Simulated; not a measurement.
Records of electronic-structure calculations.

## Stack of 1T-NiS2 under Hf2CO2 MXene, upper layer turned by 180° in a perpendicular field

The cell holds 8 atoms: 2 S, 1 Ni, 2 O, 2 Hf and 1 C. Cell: a = 3.274 Å, b = 3.274 Å, c = 27.835 Å, α = 90.0°, β = 90.0°, γ = 120.0°. Regions: layer 1: 1T-NiS2, 3 atoms (2 S and 1 Ni); layer 2: Hf2CO2 MXene, 5 atoms (2 O, 2 Hf and 1 C). Vacuum lies along c.

* method: plane-wave DFT, PBE-D3(BJ), built-in PAW (and 1 further level or step)
* program: unnamed code
* settings of one run: cutoff 420 eV, 18×18×1 k-mesh, smearing width 0.02585 eV, 2 layers, stack of 1T-NiS2 under Hf2CO2 MXene, upper layer turned by 180°, PAW set soft 2
* cost: 4 runs, 19 min in all on 2 threads of Intel Xeon at 2.50GHz (Skylake/Cascade Lake), shared host (the runs of this entry)
* notes: This run has no spin polarisation, although Ni can carry a moment. The program’s warnings: xc potential rough in thin density. Semilocal functionals give gaps that are too small, and excitons are not included. The main runs have no spin polarisation; a magnetic state could lie lower and would change these results. Spin-orbit coupling is left out, which matters for the bands of elements this heavy. The MXene’s terminations sit over the metal atoms of its far layer; the site over carbon or nitrogen, which some compounds prefer, was not run.
* gap without field: 0.231 eV
* ionisation energy, upper face: 5.35 eV
* electron affinity, upper face: 5.12 eV
* step between the vacuum levels: -0.122 eV
* equivalent conductor thickness, atoms held: 10.3 Å

The induced dipole equals that of a perfect conductor 10.30 Å thick, while the outer atoms lie 9.84 Å apart; an out-of-plane ε follows only once a thickness t is chosen, by 1 − 1/ε = 10.30 Å / t. The two faces differ: the vacuum level above lies 0.12 eV lower than the one below.

## 3-layer 1T-SnSe2 (AA) in a perpendicular field

The cell holds 9 atoms: 6 Se and 3 Sn. Cell: a = 3.835 Å, b = 3.835 Å, c = 33.197 Å, α = 90.0°, β = 90.0°, γ = 120.0°. Regions: layer 1: 1T-SnSe2, 3 atoms (2 Se and 1 Sn); layer 2: 1T-SnSe2, 3 atoms (2 Se and 1 Sn); layer 3: 1T-SnSe2, 3 atoms (2 Se and 1 Sn). Vacuum lies along c.

- method: plane-wave DFT, PBE-D3(BJ), built-in PAW (and 1 further level or step)
- program: unnamed code
- settings of one run: cutoff 420 eV, 12×12×1 k-mesh, smearing width 0.02585 eV, 3 layers, stack 3-layer 1T-SnSe2 (AA), PAW set soft 2
- cost: 6 runs, 16 min in all on 4 threads of Intel Xeon at 2.50GHz (Skylake/Cascade Lake), shared host (the runs of this entry)
- notes: The program’s warnings: xc potential rough in thin density. Semilocal functionals give gaps that are too small, and excitons are not included. Spin-orbit coupling is left out, which matters for the bands of elements this heavy.
- gap without field: 0.642 eV
- ionisation energy, upper face: 5.89 eV
- electron affinity, upper face: 5.25 eV
- equivalent conductor thickness, atoms held: 16.4 Å

The induced dipole equals that of a perfect conductor 16.37 Å thick, while the outer atoms lie 15.20 Å apart; an out-of-plane ε follows only once a thickness t is chosen, by 1 − 1/ε = 16.37 Å / t. The gap goes from 0.64 eV to 0.51 eV at 0.3 V/Å.

[Hosts, paths, dates, database ids (printed as entryN), source tags and the programs' standing remarks are cut or masked in the printed files.]

[Maps of the electrostatic potential energy from the program leave out the sawtooth potential of an applied field or a dipole correction, so their vacuum need not be flat; planar profiles and work functions include it.]
